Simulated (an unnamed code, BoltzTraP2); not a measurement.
# Band extrema and thermoelectric coefficients of Cs3SeI (invented, antiperovskite type)

Wanted: the gap, valleys, effective masses and constant-relaxation-time transport of Cs3SeI (invented, antiperovskite type).

Method: DFT LDA, scalar-relativistic, plane waves, PAW, in the unnamed code.

Most raw output is cut from this account.

## (1) The starting structure

It takes space group Pm-3m (No. 221, cubic). The conventional cell has a = 7.300 Å, b = 7.300 Å, c = 7.300 Å, α = 90.00°, β = 90.00°, γ = 90.00°. Se has 6 Cs at 3.65 Å nearest. Cs has 2 Se at 3.65 Å nearest. Farther neighbours and most contacts between anions are not listed.

## (2) A first look on a coarse mesh

A cheap first run: it tells metal from semiconductor and sets the mesh and the occupations of what follows.

The input, input.yaml:

```yaml
crystal:
  lattice:
    - [7.3, 0.0, 0.0]
    - [0.0, 7.3, 0.0]
    - [0.0, 0.0, 7.3]
  atoms:
    - { symbol: I, position: [0.0, 0.0, 0.0] }
    - { symbol: Se, position: [0.5, 0.5, 0.5] }
    - { symbol: Cs, position: [0.5, 0.5, 0.0] }
    - { symbol: Cs, position: [0.5, 0.0, 0.5] }
    - { symbol: Cs, position: [0.0, 0.5, 0.5] }
kpoints:
  mp_grid: { grid: [4, 4, 4] }
hamiltonian:
  xc: lda
scf:
  occupations: { method: gaussian, width: 0.1 }
output:
  forces: true
  stress: true
  eigenvalues: true
```

Command:

```console
dft run input.yaml --threads 4 --pin off --max-ram 9216MiB --backend cpu --events-out ev --progress --plain --runs-dir out
```

Elapsed: 2.9 s, on 4 threads of Intel Xeon Platinum 8259CL at 2.50GHz (Skylake/Cascade Lake), shared host; peak memory 0.83 GiB.

Numbers from this step:

```yaml
free_energy: -29258.6318 eV
pressure: -1.563 GPa
energy_per_atom: -5851.7264 eV
volume_per_atom: 77.80 Å³
vbm_k: 0, 0, 0
cbm_k: 0, 0, 0
gap_on_the_ground_state_mesh: 0.9716 eV
direct_gap_on_the_ground_state_mesh: 0.9716 eV
```

The cell starts stretched (-1.6 GPa), and the mesh shows a gap of 0.97 eV.

## (3) Relaxation

Band edges move by tens of meV for each per cent of volume, so cell and ions are relaxed before anything is read from the bands.

Changes to input.yaml since step 2:

```diff
@@ -16,3 +16,3 @@
 scf:
-  occupations: { method: gaussian, width: 0.1 }
+  occupations: { method: gaussian, width: 0.02 }
 output:
@@ -21 +21,6 @@
   eigenvalues: true
+relax:
+  adjacent_minimum: "off"
+  f_tol: 0.005
+  max_steps: 80
+  cell: { stress_tol: 0.05 }
```

Elapsed: 20 s, on 4 threads; peak memory 0.88 GiB; 73 s of CPU time.

The steps of the relaxation:

```
step  energy less that of the first step (eV)  largest force component (eV/Å)  pressure (GPa)  volume (Å³)
   1                                   0.0000                          0.0000           -1.56       389.02
   2                                  -0.1878                          0.0000           -1.45       369.18
   3                                  -0.5691                          0.0000           -0.75       316.91
   4                                  -0.6092                          0.0000            0.65       274.98
   5                                  -0.6379                          0.0000            0.06       288.75
   6                                  -0.6381                          0.0000            0.00       290.22
  7*                                  -0.6355                          0.0000            0.00       290.22
```

Relaxation steps marked * repeat the geometry before them on a plane-wave basis chosen anew for their cell, so energy and pressure can jump there.

Forces are held to the 48 operations that the run works with; a distortion that breaks them can't arise in this run.

```
conventional cell, symmetrised  before  after   change
                         a (Å)   7.300  6.621   -9.3 %
                         b (Å)   7.300  6.621   -9.3 %
                         c (Å)   7.300  6.621   -9.3 %
              volume (Å³/atom)   77.80  58.04  -25.4 %
```

The relaxed structure:

```
I Se Cs
1.0
     6.62074    0.00000    0.00000
     0.00000    6.62074    0.00000
     0.00000    0.00000    6.62074
I Se Cs
1 1 3
Cartesian
  0.0000 0.0000 0.0000
  3.3104 3.3104 3.3104
  3.3104 3.3104 0.0000
  3.3104 0.0000 3.3104
  0.0000 3.3104 3.3104
```

Numbers from this step:

- free energy: -29259.2673 eV
- pressure: -6.23e-4 GPa
- energy per atom: -5851.8535 eV
- volume per atom: 58.04 Å³
- gap on the ground-state mesh: 0.7628 eV
- direct gap on the ground-state mesh: 0.7628 eV

The relaxation ends with a pressure of 0.00 GPa.

## (4) Relaxation

This relaxation starts from the cell in which the run before ended, with a plane-wave basis chosen for that cell.

Changes to input.yaml since step 3:

```diff
@@ -2,5 +2,5 @@
   lattice:
-    - [7.3, 0.0, 0.0]
-    - [0.0, 7.3, 0.0]
-    - [0.0, 0.0, 7.3]
+    - [6.6207438473, 0.0, 0.0]
+    - [0.0, 6.6207438473, 0.0]
+    - [0.0, 0.0, 6.6207438473]
   atoms:
```

The job ended after 4.3 s (4 threads; peak memory 0.74 GiB).

Little changed from the start: no atom moved by 0.005 Å and no cell edge by 0.1 %.

Numbers from this step:

```yaml
pressure: -6.24e-4 GPa
```

## (5) Tighter thresholds

The runs that follow take small differences, which need a base closer to rest than an ordinary relaxation gives.

Changes to input.yaml since step 4:

```diff
@@ -16,3 +16,3 @@
 scf:
-  occupations: { method: gaussian, width: 0.02 }
+  occupations: { method: fixed }
 output:
@@ -23,4 +23,4 @@
   adjacent_minimum: "off"
-  f_tol: 0.005
-  max_steps: 80
-  cell: { stress_tol: 0.05 }
+  f_tol: 0.001
+  max_steps: 60
+  cell: { stress_tol: 0.01 }
```

Wall time 4.5 s (4 threads); peak memory 0.73 GiB; 16 s of CPU time.

Little changed from the start: no atom moved by 0.005 Å and no cell edge by 0.1 %.

## (6) Bands over the whole zone

A mesh of 8×8×8 points at fixed density shows where the extrema lie and feeds the interpolation.

input.yaml, the sections that differ from step 5:

```yaml
kpoints:
  mp_grid: { grid: [4, 4, 4] }
  band_path:
    path:
      - [[0.0, 0.0, 0.0], [0.0, 0.5, 0.0], [0.5, 0.5, 0.0], [0.0, 0.0, 0.0], [0.5, 0.5, 0.5], [0.0, 0.5, 0.0]]
      - [[0.5, 0.5, 0.5], [0.5, 0.5, 0.0]]
    npoints: 8
scf:
  occupations: { method: gaussian, width: 0.01 }
  n_extra_bands: 11
output:
  eigenvalues: true
  boltztrap: { nscf_kmesh: [8, 8, 8] }
checkpoint:
  read: start.run
  write: ck
  compress: false
  write_wavefunctions: false
  write_every: 100000
# crystal, hamiltonian: as in step 5
# relax: removed
```

Elapsed: 8.1 s, on 4 threads; peak memory 0.78 GiB; 31 s of CPU time.

Electronic bands along the path, in eV, zero at the Fermi level of the run; v1 is the highest filled band, c1 the lowest empty one:

```
    point     v4     v3     v2     v1    c1    c2    c3    c4
        Γ  -2.67  -0.38  -0.38  -0.38  0.38  1.67  1.67  2.18
  halfway  -2.70  -1.02  -0.45  -0.45  0.88  1.92  1.99  2.32
        X  -2.72  -1.54  -0.51  -0.51  1.59  2.02  2.52  2.54
  halfway  -2.74  -1.58  -1.11  -0.57  1.94  2.24  2.79  2.84
        M  -2.76  -1.63  -1.63  -0.62  2.53  2.58  2.91  2.91
  halfway  -2.72  -1.08  -1.05  -0.51  1.26  2.21  2.23  2.60
        Γ  -2.67  -0.38  -0.38  -0.38  0.38  1.67  1.67  2.18
  halfway  -2.74  -1.14  -1.12  -1.12  1.54  2.41  2.41  2.92
        R  -2.73  -1.78  -1.78  -1.78  2.12  2.46  2.46  2.46
  halfway  -2.72  -1.64  -1.18  -1.18  2.06  2.36  2.91  3.01
        X  -2.72  -1.54  -0.51  -0.51  1.59  2.02  2.52  2.54
jump to R  -2.73  -1.78  -1.78  -1.78  2.12  2.46  2.46  2.46
  halfway  -2.74  -1.70  -1.70  -1.25  2.30  2.57  2.62  2.62
        M  -2.76  -1.63  -1.63  -0.62  2.53  2.58  2.91  2.91
```

The path shows a direct gap of 0.76 eV (valence top at Γ, conduction bottom at Γ).

## (7) Curvature at the band edges

The curvature is taken from levels at small steps around each extremum, in 13 directions and at two step lengths.

input.yaml, the sections that differ from step 6:

```yaml
kpoints:
  mp_grid: { grid: [4, 4, 4] }
output:
  eigenvalues: true
  eigenstates:
    kpoints:
      - [0.0, 0.0, 0.0]
      - [0.008429793, 0.0, 0.0]
      - [0.0, 0.008429793, 0.0]
      - [0.0, 0.0, 0.008429793]
      - [0.005960764, 0.005960764, 0.0]
      - [0.005960764, -0.005960764, 0.0]
      - [0.005960764, 0.0, 0.005960764]
      - [0.005960764, 0.0, -0.005960764]
      [... 98 more points cut here ...]
# crystal, hamiltonian, scf, checkpoint: as in step 6
```

Wall time 13 s (4 threads); peak memory 1 GiB.

This step gave:

```yaml
gap: 0.7628 eV
least_direct_gap_at_the_extrema: 0.7628 eV
```

Principal masses from central differences at 0.008 and 0.03 1/Å; none where several bands meet, where no mass tensor could be fitted or where the gap at the point is too small for a parabola. Band extrema:

```
      band  point  k1  k2  k3  valleys in the zone  degeneracy  E - E_VBM (eV)  direct gap there (eV)  m1 (m_e)  m2 (m_e)  m3 (m_e)  DOS mass of one valley (m_e)  conductivity mass (m_e)  non-parabolicity (1/eV)
conduction      Γ   0   0   0                    1           1          0.7628                 0.7628     0.321     0.321     0.321                         0.321                    0.321                        -
   valence      Γ   0   0   0                    1           3               0                 0.7628         -         -         -                             -                        -                        -
```

Cartesian directions of the cell. Directional masses, by row:

```
      band  point  branch from the edge  offset from the edge (eV)  m along 100 (m_e)  m along 010 (m_e)  m along 001 (m_e)  m along 110 (m_e)  m along 101 (m_e)  m along 011 (m_e)  m along 111 (m_e)
conduction      Γ                     1                          0              0.321              0.321              0.321              0.321              0.321              0.321              0.321
   valence      Γ                     1                          0               2.44               2.44               2.44               2.44               2.44               2.44              0.646
   valence      Γ                     2                          0               2.44               2.44               2.44              0.471              0.471              0.471              0.646
   valence      Γ                     3                          0               0.22               0.22               0.22              0.354              0.354              0.354              0.443
```

The band alignment (eV, zero at the valence-band maximum):

```
              energy (eV)
conduction Γ         0.76
   valence Γ         0.00
   valence Γ         0.00
   valence Γ         0.00
```

The refined gap is 0.763 eV, within a few meV of the value on the ground-state mesh. The valence top is threefold here, which spin–orbit coupling would split.

(Part 1 of 3 ends here.)

[Launcher and loader lines and one remark on files are left out of these logs.]

[Logs are printed without paths, hosts, clocks, repeated set-up lines and the standing remarks that a program may print on its own settings, such as how far it seeks lower states.]

[Hosts, paths, dates, database ids (printed as entryN), source tags and the programs' standing remarks are cut or masked in the printed files.]
